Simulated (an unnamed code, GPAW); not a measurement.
**1T-MnS2 under 1T-ZrO2, AA' in an electric field**

Aim: the dipole that a field along the normal induces in 1T-MnS2 under 1T-ZrO2, AA'.

Method: unnamed-code plane waves; layer without images along its normal, relaxation of atoms and in-plane cell, with D3(BJ) dispersion, in the first sound run; inputs show where later runs differ, in GPAW 26.7.0 and the unnamed code.

**1. Starting point**

The cell holds 6 atoms: 2 S, 1 Mn, 2 O and 1 Zr. Cell: a = 3.298 Å, b = 3.298 Å, c = 24.024 Å, α = 90.0°, β = 90.0°, γ = 120.0°. Regions: layer 1: 1T-MnS2, 3 atoms (2 S and 1 Mn); layer 2: 1T-ZrO2, 3 atoms (2 O and 1 Zr). Vacuum lies along c.

**2. Relaxing the atoms**

Forces are removed first; all later runs use this geometry.

Contents of input.yaml:

```yaml
crystal:
  lattice:
    - [3.2979265, 0.0, 0.0]
    - [-1.64896325, 2.8560881288, 0.0]
    - [0.0, 0.0, 24.0239897592]
  atoms:
    - { symbol: S, position: [0.6666666667, 0.3333333333, 0.3330004749] }
    - { symbol: Mn, position: [0.0, 0.0, 0.3872719802], spin: 4.0 }
    - { symbol: S, position: [0.3333333333, 0.6666666667, 0.4415434856] }
    - { symbol: O, position: [0.6666666667, 0.3333333333, 0.5643374107] }
    - { symbol: Zr, position: [0.3333333333, 0.6666666667, 0.6156684679] }
    - { symbol: O, position: [0.0, 0.0, 0.6669995251] }
  periodic: [true, true, false]
magnetization:
  spin_polarized: true
kpoints:
  mp_grid: { grid: [12, 12, 1] }
hamiltonian:
  xc: pbe
  dispersion: d3bj
scf:
  occupations: { method: fermi_dirac, width: 0.05 }
relax:
  f_tol: 0.01
  max_steps: 90
  cell: {}
```

Launch:

```console
dft run input.yaml --threads 4 --pin off --max-ram 8192MiB --backend cpu --events-out ev --progress --plain --runs-dir out
```

Numbers of over 12 decimals in the logs are rounded to 6 here.

What it wrote:

```text
Warning: crystal.periodic: the lattice vector that does not repeat stood 0.000° off the slab's normal, 24.024 Å along it as the deck builds it. The run solves the slab on a vector along the normal, 39.848 Å long, with every atom where it was (on the deck's vector they left 16.00 Å outside them, and the widest stretch free of ions among them is 2.95 Å). A fractional position that the run reports is one of the run's ce [...]
crystal.periodic: the lattice vector that does not repeat stood 0.000° off the slab's normal, 24.024 Å along it as the deck builds it. The run solves the slab on a vector along the normal, 39.848 Å long, with every atom where it was (on the deck's vector they left 16.00 Å outside them, and the widest stretch free of ions among them is 2.95 Å). A fractional position that the run reports is one of the run's cell, which [...]
Engine: dft, x86_64-unknown-linux-gnu
Pseudopotentials: kind: paw
Pseudopotential: S, paw, valence charge 6, recommended cutoff 420 eV (normal), S.paw
Pseudopotential: Mn, paw, valence charge 15, recommended cutoff 420 eV (normal), Mn.paw
Pseudopotential: O, paw, valence charge 6, recommended cutoff 420 eV (normal), O.paw
Pseudopotential: Zr, paw, valence charge 12, recommended cutoff 420 eV (normal), Zr.paw
Functional definition: PBE
  parameter kappa = 0.804
  parameter beta = 0.066725
  exchange = pbe_x(kappa = kappa, mu = beta*pi^2/3)
  correlation = pbe_c(beta = beta)
Crystal: 6 atoms, lattice volume = 375.335 Å³
Basis set: ecut = 420 eV, 7477 PW (Γ), exchange–correlation on 48×48×540 points (8 copies of the dense FFT grid, shifted against one another)
Bands: 34, of which v1, the nominal top of the filled ones, is band 26 counted from 1 (25 counted from 0)
Symmetry: 6 space group operations
Space group: P3m1 (ITA 156), of the structure as read, at distance tolerance 7.2e-5 Å
Magnetic group: BNS 156.49 (UNI 1279), of the structure as read, at distance tolerance 7.2e-5 Å
k-points: 19 of 144 (time reversal used)
Non-local potential: S, projectors of the file, l = 0: 2, l = 1: 2, l = 2: 2
Non-local potential: Mn, projectors of the file, l = 0: 3, l = 1: 2, l = 2: 3, l = 3: 1
Non-local potential: O, projectors of the file, l = 0: 2, l = 1: 2, l = 2: 1
Non-local potential: Zr, projectors of the file, l = 0: 3, l = 1: 2, l = 2: 2, l = 3: 2
PAW form: soft (Blöchl's): semilocal exchange-correlation on the pseudo side does not see the compensation charge
PAW one-centre angular grid: S, 110 points (default); XC on 64 Gauss nodes
PAW one-centre angular grid: Mn, 590 points (default); XC on 64 Gauss nodes
PAW one-centre angular grid: O, 110 points (default); XC on 64 Gauss nodes
PAW one-centre angular grid: Zr, 590 points (default); XC on 64 Gauss nodes
Starting moments: Σ|m| = 4 μB on 1 of 6 sites
Initial wavefunctions: pseudopotential atomic-orbital guess
Functional: x = pbe(κ = 0.804, μ = 0.219515), c = pbe(β = 0.066725)
SCF iter   1: F=—  HF=-11032.090850 eV  |F-HF|=—  |Δ(HF+E_count)|=         —  Δρ=3.63e-2 (↑3.63e-2 ↓3.07e-2)  dr2=1.83e1  dr2_m=4.67e-1  M=3.000 μB ∫|m|=3.619 μB  β_m=0.30  ethr=3.10e-3  ⟨swp⟩=17.3  Hψ=10043  notcnv=0
Mixer restart at iter 1: flushing history
preconditioner: auto → Resta (q_TF=auto, 1.956 Å⁻¹)  ε∞=2.2  [insulator: Δε(μ)=0.757 eV  Ē_g=10.261 eV  σ=0.050 eV  W_gap=1.00  n_scr=24 (ndim 8)  ℏωp=11.3 eV  f_vac=0.710  D(μ)=0.00/eV (n_scr^D=0)  ε∞_Penn≈2.2  vacuum switching on, ρ_ref=7.6e-3 e/Å³]
spin=Collinear: Resta preconditioning applied to the charge; magnetization (m = ρ↑ − ρ↓) channel mixes plain (no charge-response kernel on spin).
SCF iter   2: F=—  HF=-11027.550070 eV  |F-HF|=—  |Δ(HF+E_count)|=    4.54e0  Δρ=1.20e-2 (↑1.07e-2 ↓1.20e-2)  dr2=1.05e0  dr2_m=1.48e-1  M=3.001 μB ∫|m|=3.644 μB  β_m=0.31  ethr=3.10e-3  ⟨swp⟩=5.3  Hψ=4128  notcnv=0  defer=53
SCF iter   3: F=—  HF=-11027.714730 eV  |F-HF|=—  |Δ(HF+E_count)|=   1.65e-1  Δρ=8.87e-3 (↑8.16e-3 ↓8.87e-3)  dr2=4.55e-1  dr2_m=1.04e-1  M=2.991 μB ∫|m|=3.542 μB  β_m=0.65  ethr=2.06e-3  ⟨swp⟩=2.9  Hψ=2172  notcnv=0  defer=46
SCF iter   4: F=—  HF=-11028.089085 eV  |F-HF|=—  |Δ(HF+E_count)|=   3.74e-1  Δρ=5.47e-3 (↑2.64e-3 ↓5.47e-3)  dr2=8.93e-1  dr2_m=2.47e-2  M=2.950 μB ∫|m|=3.286 μB  β_m=0.55  ethr=8.92e-4  ⟨swp⟩=4.4  Hψ=3208  notcnv=0  defer=47
SCF iter   5: F=—  HF=-11028.083244 eV  |F-HF|=—  |Δ(HF+E_count)|=   5.84e-3  Δρ=3.48e-3 (↑3.48e-3 ↓3.12e-3)  dr2=2.87e-1  dr2_m=2.69e-2  M=2.947 μB ∫|m|=3.242 μB  β_m=0.55  ethr=8.92e-4  ⟨swp⟩=3.6  Hψ=2302  notcnv=0  defer=72
SCF iter   6: F=—  HF=-11028.089866 eV  |F-HF|=—  |Δ(HF+E_count)|=         —  Δρ=4.43e-3 (↑4.43e-3 ↓2.58e-3)  dr2=2.54e-2  dr2_m=4.04e-2  M=2.933 μB ∫|m|=3.126 μB  β_m=0.55  ethr=5.63e-4  ⟨swp⟩=3.2  Hψ=2078  notcnv=0  defer=67
SCF iter   7: F=—  HF=-11028.080892 eV  |F-HF|=—  |Δ(HF+E_count)|=   8.97e-3  Δρ=1.59e-3 (↑1.33e-3 ↓1.59e-3)  dr2=7.16e-3  dr2_m=5.62e-3  M=2.921 μB ∫|m|=3.097 μB  β_m=0.62  ethr=4.98e-5  ⟨swp⟩=3.4  Hψ=3096  notcnv=0  defer=62
SCF iter   8: F=—  HF=-11028.083554 eV  |F-HF|=—  |Δ(HF+E_count)|=   2.66e-3  Δρ=1.47e-3 (↑1.47e-3 ↓1.01e-3)  dr2=3.76e-2  dr2_m=9.61e-4  M=2.919 μB ∫|m|=3.080 μB  β_m=0.48  ethr=1.40e-5  ⟨swp⟩=3.3  Hψ=3253  notcnv=0  defer=53  recentre
SCF iter   9: F=—  HF=-11028.080266 eV  |F-HF|=—  |Δ(HF+E_count)|=   3.29e-3  Δρ=5.11e-4 (↑5.11e-4 ↓4.21e-4)  dr2=3.99e-3  dr2_m=1.32e-4  M=2.917 μB ∫|m|=3.075 μB  β_m=0.45  ethr=1.40e-5  ⟨swp⟩=2.5  Hψ=2447  notcnv=0  defer=53
SCF iter  10: F=—  HF=-11028.080158 eV  |F-HF|=—  |Δ(HF+E_count)|=   1.08e-4  Δρ=1.62e-4 (↑1.62e-4 ↓1.34e-4)  dr2=4.83e-4  dr2_m=1.01e-5  M=2.916 μB ∫|m|=3.073 μB  β_m=0.64  ethr=7.83e-6  ⟨swp⟩=2.9  Hψ=2014  notcnv=0  defer=53
SCF iter  11: F=—  HF=-11028.080232 eV  |F-HF|=—  |Δ(HF+E_count)|=   7.42e-5  Δρ=8.98e-5 (↑8.98e-5 ↓4.34e-5)  dr2=8.28e-5  dr2_m=4.22e-6  M=2.916 μB ∫|m|=3.072 μB  β_m=0.62  ethr=9.48e-7  ⟨swp⟩=3.7  Hψ=2942  notcnv=0  defer=53
SCF iter  12: F=—  HF=-11028.080229 eV  |F-HF|=—  |Δ(HF+E_count)|=   3.05e-6  Δρ=1.44e-5 (↑1.44e-5 ↓1.32e-5)  dr2=3.91e-6  dr2_m=3.02e-7  M=2.916 μB ∫|m|=3.072 μB  β_m=0.71  ethr=1.62e-7  ⟨swp⟩=2.7  Hψ=2153  notcnv=0  defer=53
SCF iter  13: F=—  HF=-11028.080230 eV  |F-HF|=—  |Δ(HF+E_count)|=   5.95e-7  Δρ=1.29e-5 (↑1.29e-5 ↓9.82e-6)  dr2=2.11e-6  dr2_m=1.03e-7  M=2.916 μB ∫|m|=3.071 μB  β_m=0.60  ethr=7.68e-9  ⟨swp⟩=3.6  Hψ=2993  notcnv=0  defer=53
[...]
relax step   4: F+E_penalty+E_count = -11029.25203313 eV  Δ(F+E_penalty+E_count) = -1.223e-2 eV  max|allowed force component| = 1.542e-1 eV/Å  Δτ_max = 0.1909 Å  P = +0.319 N/m  Ω = 369.267 Å³  energy of the carried Pulay correction = +2.510e-3 eV  fix = [c, alpha, beta]  reactions: c +0.000 N/m  (10 SCF iters, dr2 threshold 6.00e-7 eV, accepted)
[...]
relax step   5: F+E_penalty+E_count = -11029.25567581 eV  Δ(F+E_penalty+E_count) = -3.643e-3 eV  max|allowed force component| = 3.830e-2 eV/Å  Δτ_max = 0.1005 Å  P = -0.229 N/m  Ω = 370.645 Å³  energy of the carried Pulay correction = +1.937e-3 eV  fix = [c, alpha, beta]  reactions: c -0.000 N/m  (9 SCF iters, dr2 threshold 6.00e-7 eV, accepted)
[...]
relax step   6: F+E_penalty+E_count = -11029.25677228 eV  Δ(F+E_penalty+E_count) = -1.096e-3 eV  max|allowed force component| = 2.317e-2 eV/Å  Δτ_max = 0.0260 Å  P = +0.049 N/m  Ω = 370.128 Å³  energy of the carried Pulay correction = +2.152e-3 eV  fix = [c, alpha, beta]  reactions: c +0.000 N/m  (9 SCF iters, dr2 threshold 9.17e-8 eV, accepted)
[...]
relax step   7: F+E_penalty+E_count = -11029.25678823 eV  Δ(F+E_penalty+E_count) = -1.595e-5 eV  max|allowed force component| = 1.522e-2 eV/Å  Δτ_max = 0.0081 Å  P = +0.010 N/m  Ω = 370.218 Å³  energy of the carried Pulay correction = +2.115e-3 eV  fix = [c, alpha, beta]  reactions: c +0.000 N/m  (10 SCF iters, dr2 threshold 3.36e-8 eV, accepted)
[...]
relax step   8: F+E_penalty+E_count = -11029.25677871 eV  Δ(F+E_penalty+E_count) = +9.520e-6 eV  max|allowed force component| = 1.488e-3 eV/Å  Δτ_max = 0.0005 Å  P = -0.002 N/m  Ω = 370.261 Å³  energy of the carried Pulay correction = +2.096e-3 eV  fix = [c, alpha, beta]  reactions: c -0.000 N/m  (6 SCF iters, dr2 threshold 1.45e-8 eV, accepted)
Initial wavefunctions: pseudopotential atomic-orbital guess (no wavefunctions were taken with the density)
iter 1 solved again at ethr=1.73e-7 eV; its pass at ethr=3.10e-3 eV (dr2=8.84e-5 eV) is discarded
SCF iter   1: F=—  HF=-11029.254958 eV  |F-HF|=—  |Δ(HF+E_count)|=         —  Δρ=1.88e-5 (↑1.84e-5 ↓1.88e-5)  dr2=8.01e-7  dr2_m=1.32e-8  M=2.865 μB ∫|m|=3.027 μB  β_m=0.65  ethr=1.73e-7  ⟨swp⟩=6.5  Hψ=16720  notcnv=0
spin=Collinear: LDOS preconditioning applied to the charge; magnetization (m = ρ↑ − ρ↓) channel mixes plain (no charge-response kernel on spin).
SCF iter   2: F=—  HF=-11029.254839 eV  |F-HF|=—  |Δ(HF+E_count)|=   1.19e-4  Δρ=9.31e-6 (↑9.31e-6 ↓9.22e-6)  dr2=8.63e-7  dr2_m=3.63e-9  M=2.865 μB ∫|m|=3.027 μB  β_m=0.43  ethr=1.57e-9  ⟨swp⟩=3.5  Hψ=2991  notcnv=0
SCF iter   3: F=—  HF=-11029.254838 eV  |F-HF|=—  |Δ(HF+E_count)|=   8.80e-8  Δρ=5.82e-6 (↑5.82e-6 ↓5.82e-6)  dr2=1.20e-7  dr2_m=2.20e-9  M=2.865 μB ∫|m|=3.027 μB  β_m=0.43  ethr=1.57e-9  ⟨swp⟩=2.2  Hψ=1903  notcnv=0
SCF iter   4: F=—  HF=-11029.254839 eV  |F-HF|=—  |Δ(HF+E_count)|=   1.02e-7  Δρ=2.49e-6 (↑2.45e-6 ↓2.49e-6)  dr2=2.08e-8  dr2_m=5.33e-10  M=2.865 μB ∫|m|=3.027 μB  β_m=0.44  ethr=2.36e-10  ⟨swp⟩=3.1  Hψ=2383  notcnv=0
SCF iter   5: F=—  HF=-11029.254839 eV  |F-HF|=—  |Δ(HF+E_count)|=   3.15e-8  Δρ=8.97e-7 (↑8.89e-7 ↓8.97e-7)  dr2=9.86e-9  dr2_m=1.62e-10  M=2.865 μB ∫|m|=3.027 μB  β_m=0.35  ethr=4.09e-11  ⟨swp⟩=3.0  Hψ=2521  notcnv=0
SCF iter   6: F=—  HF=-11029.254839 eV  |F-HF|=—  |Δ(HF+E_count)|=   7.37e-9  Δρ=2.69e-7 (↑2.69e-7 ↓2.69e-7)  dr2=2.93e-10  dr2_m=8.31e-11  M=2.865 μB ∫|m|=3.027 μB  β_m=0.53  ethr=1.93e-11  ⟨swp⟩=3.1  Hψ=2159  notcnv=0
SCF iter   7: F=—  HF=-11029.254839 eV  |F-HF|=—  |Δ(HF+E_count)|=   6.64e-9  Δρ=7.88e-8 (↑7.88e-8 ↓6.15e-8)  dr2=1.34e-11  dr2_m=1.20e-11  M=2.865 μB ∫|m|=3.027 μB  β_m=0.57  ethr=1.00e-12  ⟨swp⟩=3.4  Hψ=2847  notcnv=0
SCF iter   8: F=-11029.254839 eV  HF=-11029.254839 eV  |F-HF|=1.64e-11  |Δ(HF+E_count)|=  2.96e-10  Δρ=2.27e-8 (↑2.27e-8 ↓1.39e-8)  dr2=1.29e-12  dr2_m=7.07e-13  M=2.865 μB ∫|m|=3.027 μB  ethr=1.00e-12  ⟨swp⟩=8.1  Hψ=7828  notcnv=0
SCF 9 converged in 8 iterations: F = -11029.254839 eV  dr2 = 1.29e-12
relax step   9: F+E_penalty+E_count = -11029.25483860 eV  Δ(F+E_penalty+E_count) = +1.940e-3 eV  max|allowed force component| = 1.539e-3 eV/Å  Δτ_max = 0.0000 Å  P = -0.043 N/m  Ω = 370.261 Å³  fix = [c, alpha, beta]  reactions: c -0.000 N/m  stress off target by 4.33e-2 N/m on what of the cell is left free  SCF on the basis re-selected at this cell (its energy is not comparable with the rows above)  (8 SCF iters)
basis re-selected at this cell: Δ(F+E_penalty+E_count) = +1.940e-3 eV, ΔP = -0.041 N/m vs the last step (what re-selecting the basis moved, of the pressure what is left beyond the Pulay correction that the steps carried, after the strain that the cell walked since its last selection, with what the two solves' SCF thresholds leave and, on support functions, any second-order correction that the steps lacked; it is no m [...]
SCF converged after 8 iterations
Magnetization: 2.8653 μB (26.9327 up, 24.0673 down)
Absolute magnetization: 3.0271 μB (∫|ρ↑−ρ↓|, with the PAW one-centre terms)
Spin contamination: 0.0874 ħ² per cell (⟨S²⟩ above its minimum at these occupations)
Per-site moments (μB) at R_I (Å): [(-0.00634424, 0.957583), (2.636705, 0.954819), (-0.00698848, 0.954819), (0.00194912, 0.873625), (6.245488821938504e-5, 0.873625), (7.11046713792688e-5, 0.875634)]
Free energy (F): -11029.254839 eV
Harris-Foulkes:  -11029.254839 eV  (|F-HF|=1.64e-11)
Internal energy: -11029.246814 eV  (E = F + TS)
E sigma→0 (E₀):  -11029.250826 eV
Entropy (-TS):   -0.008025 eV (-1.337 meV/atom)
Fermi energy:    -5.730446 eV
--- Per-component energies (eV) ---
  E_band       = -1221.200241
  E_kinetic    = 1202.125199
  E_local      = -178682.010115  (includes V_loc(G=0)·N_el)
  E_nonlocal   = 469.350913
  E_hartree    = 88473.248332
  E_xc         = -618.858802
  E_vxc        = -701.736027  (∫ρ·V_xc dr)
  E_paw        = -5767.922975  (= ΣΔE_a)
  E_vpaw       = -455.431793  (= ΣTr[D̂ρ^β])
  E_aug_tail   = 0.004968  (compensation charges beyond the density's cutoff)
  E_ewald      = 83896.082494
  E_disp       = -1.266827  (pairwise vdW)
  E_smearing   = -0.008025  (= −TS)
  E_closure    = 0.000000  (closes the sum)
  Σ components = -11029.254839   (vs F -11029.254839, Δ=0.00e0)
--- Forces (eV/Å), atoms counted from 1 ---
  atom   1  S     -0.00000000     0.00000000    -0.00058226
  atom   2  Mn     0.00000000    -0.00000000     0.00153932
  atom   3  S      0.00000000    -0.00000000    -0.00096421
  atom   4  O      0.00000000    -0.00000000    -0.00009592
  atom   5  Zr     0.00000000    -0.00000000    -0.00019956
  atom   6  O     -0.00000000     0.00000000     0.00030233
  max |Σ_I F_I| component: 3.09e-7 eV/Å
--- 2D stress c σ (N/m, compression-positive) ---
       -0.043259       0.000000       0.000000
        0.000000      -0.043259      -0.000000
        0.000000      -0.000000      -0.000000
  P = ½ c Tr σ = -0.0433 N/m
--- Relaxed structure (8 steps of the walk, 8 accepted, 1 SCFs on fresh bases) ---
  F+E_penalty+E_count = -11029.25483860 eV   max|allowed force component| = 1.539e-3 eV/Å   (the final SCF, on the basis selected at the relaxed cell)
  cell:  # Å, volume = 370.2614 Å³
    - [3.275561, -1.65535372984542e-18, 0]
    - [-1.637781, 2.836719, 0]
    - [0, 0, 39.847980]
  atoms:
    - { symbol: S, position: [0.666667, 0.333333, 0.205196] }
    - { symbol: Mn, position: [4.91794335820549e-18, 0, 0.238982] }
    - { symbol: S, position: [0.333333, 0.666667, 0.272477] }
    - { symbol: O, position: [0.666667, 0.333333, 0.341763] }
    - { symbol: Zr, position: [0.333333, 0.666667, 0.365689] }
    - { symbol: O, position: [-1.0949068647262662e-17, 0, 0.389885] }
```

The job ended after 64 s (4 threads of Intel Xeon 6975P-C (Granite Rapids), shared host; peak memory 1 GiB).

The steps of the relaxation:

```
step  energy less that of the first step (eV)  largest force component (eV/Å)  volume (Å³)
   1                                   0.0000                          3.7614       375.33
   2                                  -1.0364                          1.2831       373.26
   3                                  -1.1596                          0.3968       365.94
   4                                  -1.1718                          0.1542       369.27
   5                                  -1.1754                          0.0383       370.64
   6                                  -1.1765                          0.0232       370.13
   7                                  -1.1766                          0.0152       370.22
   8                                  -1.1766                          0.0015       370.26
  9*                                  -1.1746                          0.0015       370.26
```

Relaxation steps marked * repeat the geometry before them on a plane-wave basis chosen anew for their cell, so energy and pressure can jump there.

Forces are held to the 6 operations that the run works with; a distortion that breaks them can't arise in this run.

```
cell as run  before  after  change
      a (Å)   3.298  3.276  -0.7 %
      b (Å)   3.298  3.276  -0.7 %
```

The atoms that moved most (Å, along periodic axes as changes of fractional coordinates times the final cell, across vacuum about the mean position):

```
atom     dx     dy      dz  length
  O6  0.000  0.000  -0.488   0.488
  S3  0.000  0.000   0.250   0.250
 Mn2  0.000  0.000   0.219   0.219
 Zr5  0.000  0.000  -0.219   0.219
  S1  0.000  0.000   0.177   0.177
  O4  0.000  0.000   0.061   0.061
```

The relaxed structure:

```cif
data_structure
_symmetry_space_group_name_H-M 'P 1'
_symmetry_Int_Tables_number 1
_cell_length_a 3.2756
_cell_length_b 3.2756
_cell_length_c 39.8480
_cell_angle_alpha 90.000
_cell_angle_beta 90.000
_cell_angle_gamma 120.000
_cell_volume 370.26
loop_
_atom_site_label
_atom_site_type_symbol
_atom_site_fract_x
_atom_site_fract_y
_atom_site_fract_z
_atom_site_occupancy
S1 S 0.66667 0.33333 0.20520 1
Mn2 Mn 0.00000 0.00000 0.23898 1
S3 S 0.33333 0.66667 0.27248 1
O4 O 0.66667 0.33333 0.34176 1
Zr5 Zr 0.33333 0.66667 0.36569 1
O6 O 0.00000 0.00000 0.38988 1
```

Numbers from this step:

```yaml
free_energy: -11029.2548 eV
smearing_term_ts: 0.008025 eV
magnetization: 2.865 μB
absolute_magnetization: 3.027 μB
site_moments: -0.006344, 2.637, -0.006988, 0.001949, 6.25e-5, 7.11e-5 μB
symmetry_operations: 6
```

Site moment by atom:

```
atom  site moment (μB)
  S1             -0.01
 Mn2              2.64
  S3             -0.01
  O4              0.00
 Zr5              0.00
  O6              0.00
```

The relaxation lowered the energy of the cell by 1.17 eV.

(Part 1 of 3 ends here.)

[Logs are printed without paths, hosts, clocks, repeated set-up lines and the standing remarks that a program may print on its own settings, such as how far it seeks lower states.]

[Hosts, paths, dates, database ids (printed as entryN), source tags and the programs' standing remarks are cut or masked in the printed files.]
